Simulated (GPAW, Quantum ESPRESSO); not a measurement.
# Core-hole calculation of the Sn K edge in SnO2 (Cassiterite, P4_2/mnm), part 3 of 5

Aim: the Sn K edge of SnO2 (Cassiterite, P4_2/mnm) by two routes, a Lanczos recursion (XSpectra) and a sum over empty bands (GPAW), to see which features are robust.

Quantum ESPRESSO 7.5 and GPAW 26.7.0; core-hole supercells, plane-wave PAW PBE.

So far. Step 3 (Spectrum without a core hole, Sn atom 1 (Quantum …): Main maxima below 30 eV (height): 11.0 eV (1.39). A K edge sees empty p states on the absorber. Step 7 (Spectrum with FCH, Sn atom 1 (Quantum ESPRESSO)): Main maxima below 30 eV (height): 8.8 eV (1.40). 

## Step 8: Supercell with XCH, Sn atom 1 (Quantum ESPRESSO)

Level of this step: plane-wave PAW DFT, PBE, scalar-relativistic, self-consistent field (Quantum ESPRESSO).

The holes are 5.7 Å apart. The excited electron is kept in the cell, where it fills the lowest empty states and screens the hole.

Changed against the first core-hole run: core hole to XCH.

Input file scf.in:

```
&control
   calculation='scf', prefix='x', pseudo_dir='../pp', outdir='tmp', tprnfor=.true.
/
&system
   ibrav=0, nat=12, ntyp=3, nbnd=65
   ecutwfc=48, ecutrho=360
   occupations='smearing', smearing='gaussian', degauss=0.003
/
&electrons
   conv_thr=1.2e-07, electron_maxstep=120
   mixing_beta=0.5
/
ATOMIC_SPECIES
Sn0 1.0 Sn.pbe-dn-kjpaw-1sch.UPF
Sn 1.0 Sn.pbe-dn-kjpaw.UPF
O 1.0 O.pbe-n-kjpaw.UPF
CELL_PARAMETERS angstrom
  4.73800000 0.00000000 3.18650000
  0.00000000 4.73800000 3.18650000
  0.00000000 -4.73800000 3.18650000
ATOMIC_POSITIONS crystal
Sn0  0.50000000 0.25000000 0.75000000
Sn   0.50000000 0.75000000 0.25000000
Sn   0.00000000 0.00000000 0.00000000
Sn   0.00000000 0.50000000 0.50000000
O    0.80710000 0.94290000 0.75000000
O    0.80710000 0.44290000 0.25000000
O    0.69290000 0.00000000 0.30710000
O    0.69290000 0.50000000 0.80710000
O    0.19290000 0.55710000 0.75000000
O    0.19290000 0.05710000 0.25000000
O    0.30710000 0.00000000 0.69290000
O    0.30710000 0.50000000 0.19290000
K_POINTS automatic
4 4 4 0 0 0
```

On the command line:

```
> OMP_NUM_THREADS=1 mpirun --oversubscribe --bind-to none -np 4 pw.x -nk 4 -in scf.in > scf.out
```

Numbers of over 12 decimals in the logs are rounded to 6 here.

What it wrote:

```text
     [... banner and references ...]
[banner, memory and clock lines left out]
using ibrav=0 with symmetry is DISCOURAGED, use correct ibrav instead

     G-vector sticks info

     bravais-lattice index     =            0
     lattice parameter (alat)  =      10.7901  a.u.
     unit-cell volume          =     965.4519 (a.u.)^3
     number of atoms/cell      =           12
     number of atomic types    =            3
     number of electrons       =       105.00
     number of Kohn-Sham states=           65
     kinetic-energy cutoff     =      48.0000  Ry
     charge density cutoff     =     360.0000  Ry
     scf convergence threshold =      1.2E-07
     mixing beta               =       0.5000
     number of iterations used =            8  plain     mixing
     Exchange-correlation= SLA  PW   PBX  PBC
                           (   1   4   3   4   0   0   0)

     celldm(1)=  10.790059  celldm(2)=   0.000000  celldm(3)=   0.000000
     celldm(4)=   0.000000  celldm(5)=   0.000000  celldm(6)=   0.000000

     crystal axes: (cart. coord. in units of alat)
               a(1) = (   0.829794   0.000000   0.558070 )
               a(2) = (   0.000000   0.829794   0.558070 )
               a(3) = (   0.000000  -0.829794   0.558070 )

     reciprocal axes: (cart. coord. in units 2 pi/alat)
               b(1) = (  1.205119  0.000000 -0.000000 )
               b(2) = ( -0.602559  0.602559  0.895944 )
               b(3) = ( -0.602559 -0.602559  0.895944 )

     PseudoPot. #1 for Sn:     Pseudo is Projector augmented-wave + core cor, Zval = 15.0

     PseudoPot. #2 for Sn:     Pseudo is Projector augmented-wave + core cor, Zval = 14.0

[...]
iteration # 11     ecut=    48.00 Ry     beta= 0.50
     Davidson diagonalization with overlap
     ethr =  7.06E-10,  avg # of iterations =  3.6

     End of self-consistent calculation

          k = 0.0000 0.0000 0.0000 (  5369 PWs)   bands (ev):

   -18.6860 -18.6797 -18.5876 -18.5433 -18.5385 -11.0589 -10.9939 -10.6446
   -10.5104 -10.4501 -10.1434 -10.1389 -10.1124 -10.0181 -10.0105  -9.9724
    -9.9546  -9.9474  -9.9094  -9.8975  -9.2929  -7.4761  -7.4485  -7.4110
[...]
8.9821   8.9969   9.0968   9.7849  10.4338  13.8874  14.5637  15.3152
    15.6522  16.0989  18.1369  18.7283  19.5496  20.0867  20.2286  20.8884
    20.9230

     [... bands of 17 further k-points ...]

     the Fermi energy is    13.2027 ev

!    total energy              =   -2091.80190635 Ry
     total all-electron energy =    -48467.497613 Ry
     estimated scf accuracy    <       0.00000007 Ry
     smearing contrib. (-TS)   =      -0.00029070 Ry
     internal energy E=F+TS    =   -2091.80161565 Ry

     The total energy is F=E-TS. E is the sum of the following terms:
     one-electron contribution =    -257.32655098 Ry
     hartree contribution      =     216.57463077 Ry
     xc contribution           =    -255.77709835 Ry
     ewald contribution        =    -629.56787522 Ry
     one-center paw contrib.   =   -1165.70472186 Ry

     convergence has been achieved in  11 iterations

     Forces acting on atoms (cartesian axes, Ry/au):

     atom    1 type  1   force =     0.00000000   -0.00000000   -0.00000000
     atom    2 type  2   force =     0.00000000    0.00000000   -0.00000000
     atom    3 type  2   force =     0.00000000   -0.00000000    0.01449385
[...]
atom   11 type  3   force =    -0.00974183   -0.00974183    0.00044940
     atom   12 type  3   force =    -0.00974183   -0.00974183   -0.00044940

     Total force =     0.051194     Total SCF correction =     0.000171

     XML data file, charge density, pseudopotentials, collected wavefunctions
```

The job ended after 2.6 min (4 MPI ranks of Intel Xeon at 2.50GHz (Skylake/Cascade Lake), shared host; peak memory 0.25 GiB).

Energy with the hole: -659433.899 eV, cores included.

## Step 9: Excitation energy, Sn atom 1 (Quantum ESPRESSO)

With the excited electron kept in the cell the system stays neutral, and the energy difference is an excitation energy by itself. In a small cell that electron takes up a good share of the lowest empty band, or all of one, which shifts the value from the true onset.

The total-energy difference is 29327.7 eV, raw.

## Step 10: Ground state of the crystal (GPAW)

The second program starts from its own ground state, on the same cell and functional.

Input file scf.py:

```python
import numpy as np
from ase import Atoms
from ase.parallel import parprint, paropen
from gpaw import GPAW, PW, FermiDirac, Mixer, MixerDif, setup_paths
from gpaw.test import gen
setup_paths.insert(0, '.')
gen('Sn', name='nch1s', xcname='PBE', corehole=(1, 0, 0), write_xml=True)
from gpaw.mpi import world
world.barrier()

atoms = Atoms('Sn2O4',
    cell=[[4.738, 0, 0],
     [0, 4.738, 0],
     [0, 0, 3.1865]],
    scaled_positions=[[0.5, 0.5, 0.5],
     [0, 0, 0],
     [0.8071, 0.1929, 0.5],
     [0.6929, 0.6929, 0],
     [0.1929, 0.8071, 0.5],
     [0.3071, 0.3071, 0]],
    pbc=True)
atoms.calc = calc = GPAW(legacy_gpaw=True, mode=PW(500, force_complex_dtype=True), xc='PBE', setups={0: 'nch1s'},
    kpts={'size': (5, 5, 8), 'gamma': True}, occupations=FermiDirac(0.05),
    charge=0, mixer=Mixer(0.1, 5, 50), maxiter=150,
    convergence={'density': 0.0001, 'eigenstates': 1e-6}, txt='scf.txt')
energy = atoms.get_potential_energy() + calc.get_reference_energy()
ef = calc.get_fermi_level()
out = dict(energy=energy, fermi=ef, forces=atoms.get_forces().tolist())
parprint(f'all-electron energy {energy:.4f} eV, Fermi level {ef:.4f} eV')
ev = np.array([[calc.get_eigenvalues(k, s) for k in range(len(calc.get_ibz_k_points()))] for s in range(calc.get_number_of_spins())])
out['homo'], out['lumo'], out['counts'] = ev[ev < ef].max(), ev[ev > ef].min(), sorted(set((ev < ef).sum((0, 2)).tolist()))
out['filled'] = (ev[:, 0] < ef).sum(1).tolist()
import json
with paropen('out.json', 'w') as f:
    json.dump(out, f)
```

On the command line:

```
> OMP_NUM_THREADS=1 mpirun -n 4 gpaw python scf.py
```

What it wrote:

```text
Input parameters:
  convergence: {density: 0.0001,
                eigenstates: 1e-06}
  kpts: {gamma: True,
         size: (5, 5, 8)}
  maxiter: 150
  mixer: {backend: pulay,
          beta: 0.1,
          method: separate,
          nmaxold: 5,
          weight: 50}
  mode: {ecut: 500.0,
         force_complex_dtype: True,
         name: pw}
  occupations: {fixmagmom: False,
                name: fermi-dirac,
[...]
*s    :     0.612746
5p(2) :    -0.135833     1.023022
*p    :     0.864167
4d(10):    -0.949780     0.212469
*d    :     0.050220
--------------------------------

Diagonalizing with gridspacing h=0.050

state   all-electron     PAW
-------------------------------
5s:      -0.387254    -0.387773
5p:      -0.135833    -0.136448
4d:      -0.949780    -0.950687
*f:                    0.064549
-------------------------------
all-electron energy -344221.8430 eV, Fermi level 6.7282 eV
[key lines of the parts left out:]
Converged after 12 iterations.
Dipole moment: (0.000000, 0.000000, -0.000000) |e|*Ang
Free energy:    -37.045725
Fermi level: 6.72820
```

The mesh shows a gap of 1.28 eV, so the hole is first treated in a charged cell, without the excited electron.

## Step 11: Spectrum without a core hole, Sn atom 1 (GPAW)

Without a hole the spectrum is the empty density of states of the right symmetry on the absorber, weighted by matrix elements. It needs only the small cell and serves as the baseline. The data set with a hole of occupation 0 only carries the core orbital.

Input file xas.py:

```python
import numpy as np
from ase import Atoms
from ase.parallel import parprint, paropen
from gpaw import GPAW, PW, FermiDirac, Mixer, MixerDif, setup_paths
from gpaw.test import gen
setup_paths.insert(0, '.')
gen('Sn', name='nch1s', xcname='PBE', corehole=(1, 0, 0), write_xml=True)
from gpaw.mpi import world
world.barrier()

atoms = Atoms('Sn2O4',
    cell=[[4.738, 0, 0],
     [0, 4.738, 0],
     [0, 0, 3.1865]],
    scaled_positions=[[0.5, 0.5, 0.5],
     [0, 0, 0],
     [0.8071, 0.1929, 0.5],
     [0.6929, 0.6929, 0],
     [0.1929, 0.8071, 0.5],
     [0.3071, 0.3071, 0]],
    pbc=True)
atoms.calc = calc = GPAW(legacy_gpaw=True, mode=PW(500, force_complex_dtype=True), xc='PBE', setups={0: 'nch1s'},
    kpts={'size': (5, 5, 8), 'gamma': True}, occupations=FermiDirac(0.02),
    charge=0, mixer=Mixer(0.1, 5, 50), maxiter=150,
    convergence={'density': 0.0001, 'eigenstates': 1e-6}, txt='scf.txt')
energy = atoms.get_potential_energy() + calc.get_reference_energy()
ef = calc.get_fermi_level()
out = dict(energy=energy, fermi=ef, forces=atoms.get_forces().tolist())
parprint(f'all-electron energy {energy:.4f} eV, Fermi level {ef:.4f} eV')
ev = np.array([[calc.get_eigenvalues(k, s) for k in range(len(calc.get_ibz_k_points()))] for s in range(calc.get_number_of_spins())])
out['homo'], out['lumo'], out['counts'] = ev[ev < ef].max(), ev[ev > ef].min(), sorted(set((ev < ef).sum((0, 2)).tolist()))
out['filled'] = (ev[:, 0] < ef).sum(1).tolist()

from ase.units import Ha
from gpaw.xas import dipole_matrix_elements
nb = int(calc.get_number_of_electrons() / 2) + 46
top, nb = nb, nb + 8 + nb // 12
nscf = calc.fixed_density(kpts={'size': (5, 5, 7), 'gamma': True}, nbands=nb,
    convergence={'bands': top, 'eigenstates': 5e-3}, maxiter=60, txt='nscf.txt')
cell = atoms.cell.array
ops = [cell.T @ U.T @ np.linalg.inv(cell.T) for U in nscf.wfs.kd.symmetry.op_scc]
filled = [26]  # bands filled in the ground state, by spin
E = np.arange(-25, 34, 0.1)
fwhm = np.interp(E, [4, 25], [8.49, 8.49])
Y, X, zero, highest = 0, 0, 1e9, 1e9
for spin in range(nscf.get_number_of_spins()):
    wfs = nscf.wfs
    mine = wfs.bd.get_slice()  # this rank's bands
    A = dipole_matrix_elements(wfs.setups[0])
    eps = np.zeros((wfs.kd.nibzkpts, nb))
    d = np.zeros((3, A.shape[1], wfs.kd.nibzkpts, nb), complex)
    for kpt in wfs.kpt_u:
        if kpt.s == spin and 0 in kpt.P_ani:
            eps[kpt.k, mine] = kpt.eps_n * Ha
            d[:, :, kpt.k, mine] = (kpt.weight * wfs.nspins / 2) ** 0.5 * np.inner(A, kpt.P_ani[0])
    world.sum(eps)
    world.sum(d)
    T = np.einsum('amkn,bmkn->abkn', d, d.conj()).real
    T = sum(np.einsum('ai,ijkn,bj->abkn', R, T, R) for R in ops) / len(ops)
    empty = np.ones_like(eps, bool) & (np.arange(nb) >= filled[spin])
    zero, highest = min(zero, eps[empty].min()), min(highest, eps[:, top - 1].min())
    lines = [(eps, T, empty)] if spin == 0 else lines + [(eps, T, empty)]
for eps, T, empty in lines:
    f = np.einsum('aakn->akn', T).reshape(3, -1)
    x = eps.ravel() - zero
    w = np.interp(x, E, fwhm) / 2.35482
    g = np.exp(-0.5 * ((E[:, None] - x) / w) ** 2) / (w * (2 * np.pi) ** 0.5)
    Y = Y + (f * empty.ravel()) @ g.T
    X = X + (f * ~empty.ravel()) @ g.T
out.update(E=E.round(2).tolist(), xas=Y.tolist(), xes=X.tolist(), zero=zero, valid=highest - zero, nk=len(eps), nb=nb)
for i in range(0, len(E), 10):
    parprint(f'{E[i]:7.2f}', *(f'{v:10.3e}' for v in Y[:, i]))
import json
with paropen('out.json', 'w') as f:
    json.dump(out, f)
```

On the command line:

```
> OMP_NUM_THREADS=1 mpirun -n 4 gpaw python xas.py
```

What it wrote:

```text
Input parameters:
  convergence: {density: 0.0001,
                eigenstates: 1e-06}
  kpts: {gamma: True,
         size: (5, 5, 8)}
  maxiter: 150
  mixer: {backend: pulay,
          beta: 0.1,
          method: separate,
          nmaxold: 5,
          weight: 50}
  mode: {ecut: 500.0,
         force_complex_dtype: True,
         name: pw}
  occupations: {fixmagmom: False,
                name: fermi-dirac,
[...]
*d    :     0.050220
--------------------------------

Diagonalizing with gridspacing h=0.050

state   all-electron     PAW
-------------------------------
5s:      -0.387254    -0.387773
5p:      -0.135833    -0.136448
4d:      -0.949780    -0.950687
*f:                    0.064549
-------------------------------
all-electron energy -344221.8430 eV, Fermi level 6.8908 eV
[...]
32.00  1.190e-08  1.190e-08  9.197e-09
  33.00  1.117e-08  1.117e-08  8.423e-09
[key lines of the parts left out:]
Converged after 12 iterations.
Dipole moment: (0.000000, 0.000000, -0.000000) |e|*Ang
Free energy:    -37.045725
Fermi level: 6.89082
```

The Sn K spectrum, Sn atom 1, no core hole (energy from the lowest empty level; intensity scaled to a mean of 1 over the first 20 eV; polarised curves are means over the symmetry-equivalent atoms):

| E (eV) | isotropic | ε ⊥ c | ε ∥ c |
| --- | --- | --- | --- |
| -2.0 | 0.04 | 0.04 | 0.03 |
| -1.4 | 0.05 | 0.06 | 0.04 |
| -0.8 | 0.07 | 0.09 | 0.05 |
| -0.2 | 0.10 | 0.12 | 0.07 |
| 0.4 | 0.14 | 0.16 | 0.09 |
| 1.0 | 0.18 | 0.21 | 0.12 |
| 1.6 | 0.24 | 0.28 | 0.16 |
| 2.2 | 0.30 | 0.35 | 0.21 |
| 2.8 | 0.38 | 0.44 | 0.27 |
| 3.4 | 0.47 | 0.54 | 0.34 |
| 4.0 | 0.57 | 0.65 | 0.42 |
| 4.6 | 0.68 | 0.76 | 0.52 |
| 5.2 | 0.80 | 0.88 | 0.63 |
| 5.8 | 0.92 | 1.00 | 0.75 |
| 6.4 | 1.04 | 1.12 | 0.88 |
| 7.0 | 1.16 | 1.23 | 1.02 |
| 7.6 | 1.27 | 1.32 | 1.15 |
| 8.2 | 1.36 | 1.40 | 1.28 |
| 8.8 | 1.44 | 1.46 | 1.40 |
| 9.4 | 1.50 | 1.50 | 1.50 |
| 10.0 | 1.54 | 1.51 | 1.59 |
| 10.6 | 1.55 | 1.51 | 1.64 |
| 11.2 | 1.55 | 1.48 | 1.67 |
| 11.8 | 1.52 | 1.44 | 1.67 |
| 12.4 | 1.48 | 1.39 | 1.65 |
| 13.0 | 1.42 | 1.33 | 1.60 |
| 13.6 | 1.35 | 1.26 | 1.54 |
| 14.2 | 1.28 | 1.20 | 1.46 |
| 14.8 | 1.21 | 1.13 | 1.38 |
| 15.4 | 1.14 | 1.07 | 1.30 |
| 16.0 | 1.08 | 1.01 | 1.21 |
| 16.6 | 1.02 | 0.96 | 1.14 |
| 17.2 | 0.96 | 0.91 | 1.07 |
| 17.8 | 0.92 | 0.87 | 1.01 |
| 18.4 | 0.87 | 0.83 | 0.96 |
| 19.0 | 0.84 | 0.80 | 0.91 |
| 19.6 | 0.81 | 0.77 | 0.87 |
| 20.2 | 0.78 | 0.75 | 0.84 |
| 20.8 | 0.76 | 0.73 | 0.81 |
| 21.4 | 0.74 | 0.72 | 0.79 |
| 22.0 | 0.73 | 0.71 | 0.77 |
| 22.6 | 0.72 | 0.71 | 0.75 |
| 23.2 | 0.72 | 0.71 | 0.74 |
| 23.8 | 0.72 | 0.71 | 0.73 |
| 24.4 | 0.71 | 0.71 | 0.72 |
| 25.0 | 0.71 | 0.72 | 0.71 |
| 25.6 | 0.71 | 0.72 | 0.70 |
| 26.2 | 0.71 | 0.72 | 0.69 |
| 26.8 | 0.70 | 0.72 | 0.67 |
| 27.4 | 0.69 | 0.71 | 0.65 |
| 28.0 | 0.68 | 0.70 | 0.63 |
| 28.6 | 0.66 | 0.69 | 0.61 |
| 29.2 | 0.64 | 0.67 | 0.58 |
| 29.8 | 0.62 | 0.65 | 0.55 |
| 30.4 | 0.60 | 0.63 | 0.52 |
| 31.0 | 0.57 | 0.61 | 0.49 |
| 31.6 | 0.55 | 0.59 | 0.46 |

Main maxima below 30 eV (height): 10.8 eV (1.55). 

The same matrix elements for filled bands give the Sn K emission of Sn atom 1 (ground-state approximation; energy from the lowest empty level, largest value 1):

| E (eV) | emission |
| --- | --- |
| -24.00 | 0.05 |
| -23.25 | 0.06 |
| -22.50 | 0.08 |
| -21.75 | 0.09 |
| -21.00 | 0.11 |
| -20.25 | 0.12 |
| -19.50 | 0.13 |
| -18.75 | 0.14 |
| -18.00 | 0.14 |
| -17.25 | 0.14 |
| -16.50 | 0.14 |
| -15.75 | 0.13 |
| -15.00 | 0.13 |
| -14.25 | 0.14 |
| -13.50 | 0.16 |
| -12.75 | 0.20 |
| -12.00 | 0.25 |
| -11.25 | 0.32 |
| -10.50 | 0.41 |
| -9.75 | 0.51 |
| -9.00 | 0.62 |
| -8.25 | 0.73 |
| -7.50 | 0.84 |
| -6.75 | 0.92 |
| -6.00 | 0.98 |
| -5.25 | 1.00 |
| -4.50 | 0.98 |
| -3.75 | 0.93 |
| -3.00 | 0.85 |
| -2.25 | 0.75 |
| -1.50 | 0.63 |
| -0.75 | 0.51 |
| 0.00 | 0.40 |
| 0.75 | 0.30 |
| 1.50 | 0.22 |
| 2.25 | 0.15 |
| 3.00 | 0.10 |

Emission maxima: -5.2 eV (1.00).

## Step 12: Reference energy of the supercell (GPAW)

Total energies of two programs can't be mixed, so the cell and mesh of GPAW's hole run get a reference energy of their own.

scf.py: that of step 10 with these lines changed.

```diff
@@ -10,15 +10,21 @@
 
-atoms = Atoms('Sn2O4',
-    cell=[[4.738, 0, 0],
-     [0, 4.738, 0],
-     [0, 0, 3.1865]],
-    scaled_positions=[[0.5, 0.5, 0.5],
+atoms = Atoms('Sn4O8',
+    cell=[[4.738, 0, 3.1865],
+     [0, 4.738, 3.1865],
+     [0, -4.738, 3.1865]],
+    scaled_positions=[[0.5, 0.25, 0.75],
+     [0.5, 0.75, 0.25],
      [0, 0, 0],
-     [0.8071, 0.1929, 0.5],
-     [0.6929, 0.6929, 0],
-     [0.1929, 0.8071, 0.5],
-     [0.3071, 0.3071, 0]],
+     [0, 0.5, 0.5],
+     [0.8071, 0.9429, 0.75],
+     [0.8071, 0.4429, 0.25],
+     [0.6929, 0, 0.3071],
+     [0.6929, 0.5, 0.8071],
+     [0.1929, 0.5571, 0.75],
+     [0.1929, 0.0571, 0.25],
+     [0.3071, 0, 0.6929],
+     [0.3071, 0.5, 0.1929]],
     pbc=True)
 atoms.calc = calc = GPAW(legacy_gpaw=True, mode=PW(500, force_complex_dtype=True), xc='PBE', setups={0: 'nch1s'},
-    kpts={'size': (5, 5, 8), 'gamma': True}, occupations=FermiDirac(0.05),
+    kpts={'size': (4, 4, 4), 'gamma': True}, occupations=FermiDirac(0.02),
     charge=0, mixer=Mixer(0.1, 5, 50), maxiter=150,
```

On the command line:

```
> OMP_NUM_THREADS=1 mpirun -n 4 gpaw python scf.py
```

What it wrote:

```text
Input parameters:
  convergence: {density: 0.0001,
                eigenstates: 1e-06}
  kpts: {gamma: True,
         size: (4, 4, 4)}
  maxiter: 150
  mixer: {backend: pulay,
          beta: 0.1,
          method: separate,
          nmaxold: 5,
          weight: 50}
  mode: {ecut: 500.0,
         force_complex_dtype: True,
         name: pw}
  occupations: {fixmagmom: False,
                name: fermi-dirac,
[...]
*s    :     0.612746
5p(2) :    -0.135833     1.023022
*p    :     0.864167
4d(10):    -0.949780     0.212469
*d    :     0.050220
--------------------------------

Diagonalizing with gridspacing h=0.050

state   all-electron     PAW
-------------------------------
5s:      -0.387254    -0.387773
5p:      -0.135833    -0.136448
4d:      -0.949780    -0.950687
*f:                    0.064549
-------------------------------
all-electron energy -688443.6872 eV, Fermi level 6.8907 eV
[key lines of the parts left out:]
Converged after 16 iterations.
Dipole moment: (0.000000, -0.000012, -0.000020) |e|*Ang
Free energy:    -74.094187
Fermi level: 6.89067
```

Reference energy: -688443.687 eV with the cores included.

(Part 3 of 5 ends here.)

[Banner, clock and machine lines of the logs are left out without a mark of their own.]

[Logs are printed without paths, hosts, clocks, repeated set-up lines and the standing remarks that a program may print on its own settings, such as how far it seeks lower states.]

[Hosts, paths, dates, database ids (printed as entryN), source tags and the programs' standing remarks are cut or masked in the printed files.]

[Lists of maxima count a maximum above −3 eV only where it reaches 4 % of the highest in the window and stands out from its surroundings by 2 % of it (1.5 % where it reaches 55 %); shoulders and weaker maxima are passed over, and of the rest the first, up to two pre-edge ones and the few strongest are named.]
